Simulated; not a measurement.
## Sr on Pb(100): change of the work function

Aim: the work function of Pb(100) at several coverages of Sr (hollow site), and the dipole that each adsorbate carries.

Program: an electronic-structure code. Level of theory: plane-wave DFT, PBE, built-in PAW, in the first sound run; inputs show where later runs differ. Results are calculated unless marked as measured.

## 1. Set-up

The cell holds 4 atoms: 4 Pb. Cell: a = 3.500 Å, b = 3.500 Å, c = 25.425 Å, α = 90.0°, β = 90.0°, γ = 90.0°. Vacuum lies along c.

## 2. The clean slab

The bare slab comes first, as the zero from which every change is counted. The two lowest layers are held at bulk places and the upper ones relax. The dipole correction removes the false field that a one-sided slab makes across the periodic vacuum, so each face gets a flat vacuum level of its own.

input.yaml

```yaml
crystal:
  lattice:
    - [3.5001785669, 0.0, 0.0]
    - [0.0, 3.5001785669, 0.0]
    - [0.0, 0.0, 25.425]
  atoms:
    - { symbol: Pb, position: [0.5, 0.5, 0.3539823009] }
    - { symbol: Pb, position: [0.0, 0.0, 0.4513274336] }
    - { symbol: Pb, position: [0.5, 0.5, 0.5486725664] }
    - { symbol: Pb, position: [0.0, 0.0, 0.6460176991] }
kpoints:
  mp_grid: { grid: [9, 9, 1] }
hamiltonian:
  xc: pbe
scf:
  occupations: { method: fermi_dirac, width: 0.1 }
  convergence: { dr2_threshold: 1.0e-08 }
efield:
  axis: 3
  dipole_correction: true
  ramp_position: 0.97
  ramp_width: 0.06
relax:
  f_tol: 0.02
  max_steps: 60
  constraints: [{ sites: [0, 1] }]
output:
  write_potential: true
  write_density: true
  volumetric_format: npy
```

Launch:

```sh
$ dft run input.yaml --threads 4 --pin off --max-ram 12288MiB --backend cpu --events-out ev --progress --plain --runs-dir out
```

Numbers of over 12 decimals in the logs are rounded to 6 here.

The program printed:

```text
Engine: dft, aarch64-unknown-linux-gnu
Pseudopotentials: kind: paw
Pseudopotential: Pb, paw, valence charge 14, recommended cutoff 420 eV (normal), Pb.paw
Functional definition: PBE
  parameter kappa = 0.804
  parameter beta = 0.066725
  exchange = pbe_x(kappa = kappa, mu = beta*pi^2/3)
  correlation = pbe_c(beta = beta)
Crystal: 4 atoms, lattice volume = 311.488 Å³
Basis set: ecut = 420 eV, 6073 PW (Γ), exchange–correlation on 48×48×360 points (8 copies of the dense FFT grid, shifted against one another)
Bands: 34, of which v1, the nominal top of the filled ones, is band 28 counted from 1 (27 counted from 0)
Symmetry: 8 space group operations
k-points: 15 of 81
Non-local potential: Pb, projectors of the file, l = 0: 2, l = 1: 2, l = 2: 2, l = 3: 2
PAW form: soft (Blöchl's): semilocal exchange-correlation on the pseudo side does not see the compensation charge
PAW one-centre angular grid: Pb, 590 points (default); XC on 64 Gauss nodes
Initial density: superposition of atomic densities (neutral atoms: chi_scale 0, normalization atom), corrected by the library's trained network
Initial wavefunctions: pseudopotential atomic-orbital guess
Functional: x = pbe(κ = 0.804, μ = 0.219515), c = pbe(β = 0.066725)
SCF iter   1: F=—  HF=-47625.217844 eV  |F-HF|=—  |Δ(HF+E_count)|=         —  Δρ=1.16e-3  dr2=1.37e-2  ethr=1.77e-3  p=0.000 e·Å  D=2.40e-15 V/Å  ΔV_dip=-0.00 eV  dr2_dipole=1.68e-10  V_vac-E_F(+/−)=3.52/3.52 eV  ⟨swp⟩=7.7  Hψ=2326  notcnv=0
efield: sawtooth ramp at fractional position 0.9700 (set: `efield.ramp_position`, or a place that a band, a saddle search or an elastic batch's reference lends), width 0.0600; the density the first Hamiltonian is built on has a dipole p = 0.000 e·Å; the dipole correction subtracts the counter field D = 2.40e-15 V/Å, which shifts the + side's vacuum level by -0.00 eV against the − side's; the planar-averaged density in the ramp window peaks in size at 6.1e-6 e/Å³
preconditioner: auto → LDOS  [insulator: Δε(μ)=0.349 eV  Ē_g=15.807 eV  σ=0.100 eV  W_gap=0.58  n_scr=52 (ndim 8)  ℏωp=15.7 eV  f_vac=0.550  D(μ)=1.53/eV (n_scr^D=6)  ε∞_Penn≈2.0  β→1.0]
SCF iter   2: F=—  HF=-47625.217530 eV  |F-HF|=—  |Δ(HF+E_count)|=   3.13e-4  Δρ=4.62e-4  dr2=3.82e-3  ethr=2.44e-5  p=-0.000 e·Å  D=-3.52e-6 V/Å  ΔV_dip=0.00 eV  dr2_dipole=2.11e-8  V_vac-E_F(+/−)=3.75/3.75 eV  ⟨swp⟩=2.8  Hψ=1143  notcnv=0  defer=1
SCF iter   3: F=—  HF=-47625.217316 eV  |F-HF|=—  |Δ(HF+E_count)|=   2.15e-4  Δρ=2.58e-4  dr2=6.02e-4  ethr=6.82e-6  p=0.000 e·Å  D=6.08e-6 V/Å  ΔV_dip=-0.00 eV  dr2_dipole=1.83e-8  V_vac-E_F(+/−)=3.71/3.71 eV  ⟨swp⟩=2.5  Hψ=925  notcnv=0  defer=1
SCF iter   4: F=—  HF=-47625.217243 eV  |F-HF|=—  |Δ(HF+E_count)|=   7.29e-5  Δρ=4.49e-5  dr2=1.53e-5  ethr=1.07e-6  p=0.000 e·Å  D=1.07e-6 V/Å  ΔV_dip=-0.00 eV  dr2_dipole=1.39e-10  V_vac-E_F(+/−)=3.72/3.72 eV  ⟨swp⟩=2.0  Hψ=855  notcnv=0  defer=1
SCF iter   5: F=—  HF=-47625.217227 eV  |F-HF|=—  |Δ(HF+E_count)|=   1.57e-5  Δρ=1.42e-5  dr2=1.09e-6  ethr=2.73e-8  p=0.000 e·Å  D=4.14e-7 V/Å  ΔV_dip=-0.00 eV  dr2_dipole=4.66e-13  V_vac-E_F(+/−)=3.72/3.72 eV  ⟨swp⟩=2.8  Hψ=960  notcnv=0  defer=1
SCF iter   6: F=—  HF=-47625.217251 eV  |F-HF|=—  |Δ(HF+E_count)|=   2.42e-5  Δρ=3.29e-6  dr2=7.17e-8  ethr=1.95e-9  p=-0.000 e·Å  D=-6.10e-8 V/Å  ΔV_dip=0.00 eV  dr2_dipole=4.22e-12  V_vac-E_F(+/−)=3.73/3.73 eV  ⟨swp⟩=2.8  Hψ=1020  notcnv=0  defer=1
SCF iter   7: F=-47625.217251 eV  HF=-47625.217251 eV  |F-HF|=5.89e-10  |Δ(HF+E_count)|=   3.09e-8  Δρ=1.19e-6  dr2=7.64e-9  ethr=1.79e-11  p=-0.000 e·Å  D=-4.91e-8 V/Å  ΔV_dip=0.00 eV  dr2_dipole=1.58e-12  V_vac-E_F(+/−)=3.73/3.73 eV  ⟨swp⟩=10.1  Hψ=3750  notcnv=0
SCF 1 converged in 7 iterations: F = -47625.217251 eV  dr2 = 7.64e-9
  greatest PAW one-centre occupation: 0.978 electrons in one spin orbital (limit 2), on the Pb atom at site 3 (counted from 0), in its partial waves of l = 2
relax step   1: F+E_penalty+E_count = -47625.21725127 eV  Δ(F+E_penalty+E_count) = +0.000e0 eV  max|allowed force component| = 4.716e-1 eV/Å  Δτ_max = 0.0000 Å  (7 SCF iters, accepted)
Initial density: handed on by an earlier stage of this run
Initial wavefunctions: those handed on with the density
iter 1 solved again at ethr=6.26e-5 eV; its pass at ethr=3.10e-3 eV (dr2=3.51e-2 eV) is discarded
SCF iter   1: F=—  HF=-47625.261358 eV  |F-HF|=—  |Δ(HF+E_count)|=         —  Δρ=1.49e-3  dr2=3.58e-2  ethr=6.26e-5  p=0.000 e·Å  D=6.95e-8 V/Å  ΔV_dip=-0.00 eV  dr2_dipole=8.76e-3  V_vac-E_F(+/−)=3.73/3.73 eV  ⟨swp⟩=1.1  Hψ=2315  notcnv=0  defer=1
efield: sawtooth ramp at fractional position 0.9700 (set: `efield.ramp_position`, or a place that a band, a saddle search or an elastic batch's reference lends), width 0.0600; the density the first Hamiltonian is built on has a dipole p = 0.000 e·Å; the dipole correction subtracts the counter field D = 6.95e-8 V/Å, which shifts the + side's vacuum level by -0.00 eV against the − side's; the planar-averaged density in the ramp window peaks in size at 8.0e-7 e/Å³
preconditioner: auto → LDOS  [insulator: Δε(μ)=0.335 eV  Ē_g=15.803 eV  σ=0.100 eV  W_gap=0.66  n_scr=52 (ndim 8)  ℏωp=15.7 eV  f_vac=0.546  D(μ)=1.60/eV (n_scr^D=6)  ε∞_Penn≈2.0  β→1.0]
SCF iter   2: F=—  HF=-47625.259389 eV  |F-HF|=—  |Δ(HF+E_count)|=   1.97e-3  Δρ=4.41e-4  dr2=4.23e-3  ethr=6.26e-5  p=-0.003 e·Å  D=-1.84e-3 V/Å  ΔV_dip=0.05 eV  dr2_dipole=2.98e-4  V_vac-E_F(+/−)=3.79/3.74 eV  ⟨swp⟩=1.7  Hψ=542  notcnv=0  defer=1
SCF iter   3: F=—  HF=-47625.259010 eV  |F-HF|=—  |Δ(HF+E_count)|=   3.79e-4  Δρ=1.75e-4  dr2=4.43e-4  ethr=7.55e-6  p=-0.001 e·Å  D=-4.76e-4 V/Å  ΔV_dip=0.01 eV  dr2_dipole=5.66e-7  V_vac-E_F(+/−)=3.73/3.72 eV  ⟨swp⟩=2.7  Hψ=889  notcnv=0  defer=1
SCF iter   4: F=—  HF=-47625.258974 eV  |F-HF|=—  |Δ(HF+E_count)|=   3.61e-5  Δρ=4.84e-5  dr2=1.75e-5  ethr=7.91e-7  p=-0.001 e·Å  D=-3.87e-4 V/Å  ΔV_dip=0.01 eV  dr2_dipole=2.93e-6  V_vac-E_F(+/−)=3.73/3.72 eV  ⟨swp⟩=2.7  Hψ=932  notcnv=0  defer=1
SCF iter   5: F=—  HF=-47625.258947 eV  |F-HF|=—  |Δ(HF+E_count)|=   2.70e-5  Δρ=1.01e-5  dr2=4.41e-7  ethr=3.12e-8  p=-0.001 e·Å  D=-3.77e-4 V/Å  ΔV_dip=0.01 eV  dr2_dipole=7.09e-8  V_vac-E_F(+/−)=3.73/3.72 eV  ⟨swp⟩=2.1  Hψ=890  notcnv=0  defer=1
SCF iter   6: F=—  HF=-47625.258976 eV  |F-HF|=—  |Δ(HF+E_count)|=   2.89e-5  Δρ=3.16e-6  dr2=1.54e-7  ethr=7.87e-10  p=-0.001 e·Å  D=-3.77e-4 V/Å  ΔV_dip=0.01 eV  dr2_dipole=5.79e-8  V_vac-E_F(+/−)=3.73/3.72 eV  ⟨swp⟩=2.1  Hψ=939  notcnv=0  defer=1
SCF iter   7: F=-47625.258976 eV  HF=-47625.258976 eV  |F-HF|=6.91e-10  |Δ(HF+E_count)|=  5.82e-11  Δρ=7.46e-7  dr2=3.75e-9  ethr=1.79e-11  p=-0.001 e·Å  D=-3.70e-4 V/Å  ΔV_dip=0.01 eV  dr2_dipole=5.44e-10  V_vac-E_F(+/−)=3.73/3.72 eV  ⟨swp⟩=8.4  Hψ=3864  notcnv=0
SCF 2 converged in 7 iterations: F = -47625.258976 eV  dr2 = 3.75e-9
  greatest PAW one-centre occupation: 0.978 electrons in one spin orbital (limit 2), on the Pb atom at site 0 (counted from 0), in its partial waves of l = 2
relax step   2: F+E_penalty+E_count = -47625.25897594 eV  Δ(F+E_penalty+E_count) = -4.172e-2 eV  max|allowed force component| = 8.561e-2 eV/Å  Δτ_max = 0.1942 Å  (7 SCF iters, accepted)
SCF iter   1: F=—  HF=-47625.260695 eV  |F-HF|=—  |Δ(HF+E_count)|=         —  Δρ=3.23e-4  dr2=1.58e-3  ethr=2.73e-5  p=-0.001 e·Å  D=-3.70e-4 V/Å  ΔV_dip=0.01 eV  dr2_dipole=3.63e-4  V_vac-E_F(+/−)=3.74/3.73 eV  ⟨swp⟩=4.3  Hψ=1427  notcnv=0  defer=1
efield: sawtooth ramp at fractional position 0.9700 (set: `efield.ramp_position`, or a place that a band, a saddle search or an elastic batch's reference lends), width 0.0600; the density the first Hamiltonian is built on has a dipole p = -0.001 e·Å; the dipole correction subtracts the counter field D = -3.70e-4 V/Å, which shifts the + side's vacuum level by +0.01 eV against the − side's; the planar-averaged density in the ramp window peaks in size at 7.8e-7 e/Å³
preconditioner: auto → LDOS  [insulator: Δε(μ)=0.300 eV  Ē_g=15.802 eV  σ=0.100 eV  W_gap=0.63  n_scr=52 (ndim 8)  ℏωp=15.7 eV  f_vac=0.546  D(μ)=1.65/eV (n_scr^D=6)  ε∞_Penn≈2.0  β→1.0]
SCF iter   2: F=—  HF=-47625.260606 eV  |F-HF|=—  |Δ(HF+E_count)|=   8.89e-5  Δρ=9.19e-5  dr2=1.99e-4  ethr=2.82e-6  p=-0.001 e·Å  D=-8.08e-4 V/Å  ΔV_dip=0.02 eV  dr2_dipole=4.31e-9  V_vac-E_F(+/−)=3.75/3.73 eV  ⟨swp⟩=1.1  Hψ=631  notcnv=0  defer=1
SCF iter   3: F=—  HF=-47625.260587 eV  |F-HF|=—  |Δ(HF+E_count)|=   1.91e-5  Δρ=4.06e-5  dr2=2.44e-5  ethr=3.55e-7  p=-0.001 e·Å  D=-6.15e-4 V/Å  ΔV_dip=0.02 eV  dr2_dipole=5.88e-7  V_vac-E_F(+/−)=3.74/3.72 eV  ⟨swp⟩=2.9  Hψ=962  notcnv=0  defer=1
SCF iter   4: F=—  HF=-47625.260566 eV  |F-HF|=—  |Δ(HF+E_count)|=   2.12e-5  Δρ=1.02e-5  dr2=6.17e-7  ethr=4.36e-8  p=-0.001 e·Å  D=-5.56e-4 V/Å  ΔV_dip=0.01 eV  dr2_dipole=1.02e-7  V_vac-E_F(+/−)=3.74/3.73 eV  ⟨swp⟩=2.7  Hψ=940  notcnv=0  defer=1
SCF iter   5: F=—  HF=-47625.260594 eV  |F-HF|=—  |Δ(HF+E_count)|=   2.87e-5  Δρ=2.42e-6  dr2=3.01e-8  ethr=1.10e-9  p=-0.001 e·Å  D=-5.53e-4 V/Å  ΔV_dip=0.01 eV  dr2_dipole=1.43e-9  V_vac-E_F(+/−)=3.74/3.73 eV  ⟨swp⟩=2.0  Hψ=898  notcnv=0  defer=1
SCF iter   6: F=-47625.260594 eV  HF=-47625.260594 eV  |F-HF|=8.05e-9  |Δ(HF+E_count)|=   2.77e-8  Δρ=7.36e-7  dr2=7.56e-9  ethr=1.79e-11  p=-0.001 e·Å  D=-5.52e-4 V/Å  ΔV_dip=0.01 eV  dr2_dipole=2.85e-9  V_vac-E_F(+/−)=3.74/3.73 eV  ⟨swp⟩=9.2  Hψ=3587  notcnv=0
SCF 3 converged in 6 iterations: F = -47625.260594 eV  dr2 = 7.56e-9
relax step   3: F+E_penalty+E_count = -47625.26059425 eV  Δ(F+E_penalty+E_count) = -1.618e-3 eV  max|allowed force component| = 7.828e-3 eV/Å  Δτ_max = 0.0412 Å  (6 SCF iters, accepted)
NSCF: frozen V_eff on 15 k-points
the band table was solved once a step of the walk had ended and its energy, with any forces and stress, was formed, with the checks that follow a solve (2601 applications of the Hamiltonian). They found nothing against the state; the energy, forces and stress were not computed again (output.eigenvalues in the input reference)
SCF converged after 6 iterations
Free energy (F): -47625.260594 eV
Harris-Foulkes:  -47625.260594 eV  (|F-HF|=8.05e-9)
Internal energy: -47625.203042 eV  (E = F + TS)
E sigma→0 (E₀):  -47625.231818 eV
Entropy (-TS):   -0.057552 eV (-14.388 meV/atom)
Fermi energy:    2.044991 eV
Dipole field:    D = -0.000494 V/Å  (p = -0.000851 e·Å, saw-weighted, corrected)
Work function:   Φ+ = 3.7400 eV   Φ− = 3.7274 eV
Levels:          The Fermi level and band energies are counted from a zero that moves with the ramp; work functions are not
--- Per-component energies (eV) ---
  E_band       = -649.225492
  E_kinetic    = 1152.853739
  E_local      = -40635.833998  (includes V_loc(G=0)·N_el)
  E_nonlocal   = 1398.064950
  E_hartree    = 19651.001352
  E_xc         = -881.201510
  E_vxc        = -527.329328  (∫ρ·V_xc dr)
  E_paw        = -41622.232326  (= ΣΔE_a)
  E_vpaw       = -1338.982204  (= ΣTr[D̂ρ^β])
  E_aug_tail   = 0.000194  (compensation charges beyond the density's cutoff)
  E_efield     = 0.000000  (sawtooth field / dipole correction)
  E_vefield    = 0.002469  (∫n·V_field dr)
  E_ewald      = 13312.144556
  E_smearing   = -0.057552  (= −TS)
  E_closure    = -0.000000  (closes the sum)
  Σ components = -47625.260594   (vs F -47625.260594, Δ=0.00e0)
--- Forces (eV/Å), atoms counted from 1 ---
  atom   1  Pb     0.00000000     0.00000000     0.18044349
  atom   2  Pb    -0.00000000     0.00000000    -0.19416792
  atom   3  Pb     0.00000000     0.00000000     0.00589815
  atom   4  Pb     0.00000000     0.00000000     0.00782756
  max |Σ_I F_I| component: 1.27e-6 eV/Å
--- Band table (eV; the first three rows and the last of 15) ---
  k-point 0: bands = [... 24 lower, -0.5789, 1.3368, 3.7096, 4.5166, 4.5166, 5.2547, 5.2958, 5.2958, ... 2 higher]
  k-point 1: bands = [... 24 lower, -0.4210, 1.2903, 2.9417, 3.3738, 4.6954, 4.7439, 4.8815, 5.4600, ... 2 higher]
  k-point 2: bands = [... 24 lower, -0.0748, 0.5212, 1.2290, 2.1647, 3.3430, 4.3123, 5.0555, 5.2159, ... 2 higher]
  k-point 14: bands = [... 24 lower, -0.7134, -0.3797, 0.0606, 0.1341, 1.3110, 1.8639, 2.4568, 3.1906, ... 2 higher]
--- Relaxed structure (3 steps of the walk, 3 accepted, 0 SCFs on fresh bases) ---
  F+E_penalty+E_count = -47625.26059425 eV   max|allowed force component| = 7.828e-3 eV/Å
  atoms:
    - { symbol: Pb, position: [0.5, 0.5, 0.3539823009] }
    - { symbol: Pb, position: [0.0, 0.0, 0.451327] }
    - { symbol: Pb, position: [0.5, 0.5, 0.557934] }
    - { symbol: Pb, position: [6.728979052708953e-18, 0.0, 0.650786] }
```

Run time: 9.6 s. Hardware: 4 threads of Arm Neoverse V1, shared host; peak memory 0.61 GiB; 37 s of CPU time.

Relaxation path:

```tsv
step	energy less that of the first step (eV)	largest force component (eV/Å)
1	0.0000	0.4716
2	-0.0417	0.0856
3	-0.0433	0.0078
```

Forces are held to the 8 operations that the run works with; a distortion that breaks them can't arise in this run.

The atoms that moved most (Å):

```tsv
atom	dx	dy	dz	length
Pb3	0.000	0.000	0.235	0.235
Pb4	0.000	0.000	0.121	0.121
```

Final coordinates:

```xyz
4
Lattice="3.5002 0.0000 0.0000 0.0000 3.5002 0.0000 0.0000 0.0000 25.4250" Properties=species:S:1:pos:R:3
Pb    1.7501    1.7501    9.0000
Pb    0.0000    0.0000   11.4750
Pb    1.7501    1.7501   14.1855
Pb    0.0000    0.0000   16.5462
```

This step gave:

```yaml
energy_at_zero_smearing: -47625.2318 eV
work_function_upper_face: 3.740 eV
dipole_along_the_normal: -8.51e-4 e·Å
```

Running mean over 2.475 Å of the planar mean; the ramp of the sawtooth is left out. Electron's electrostatic potential energy less the Fermi level against z:

```tsv
z (Å)	electron's electrostatic potential energy less the Fermi level (eV)
3	3.73
4	3.73
5	3.72
6	3.62
7	2.55
8	-2.33
9	-5.37
10	-5.58
11	-5.57
12	-5.05
13	-4.40
14	-5.46
15	-6.15
16	-5.98
17	-4.69
18	0.136
19	3.36
20	3.70
21	3.74
22	3.74
```

The relaxation took 3 steps and lowered the energy by 0.043 eV; the largest force on the free atoms ends at 0.0078 eV/Å.

The work function of the upper face is 3.74 eV.

(Continued in part 2 of 5.)

[Logs are printed without paths, hosts, clocks, repeated set-up lines and the standing remarks that a program may print on its own settings, such as how far it seeks lower states.]

[Hosts, paths, dates, database ids (printed as entryN), source tags and the programs' standing remarks are cut or masked in the printed files.]

[Maps of the electrostatic potential energy from the program leave out the sawtooth potential of an applied field or a dipole correction, so their vacuum need not be flat; planar profiles and work functions include it.]
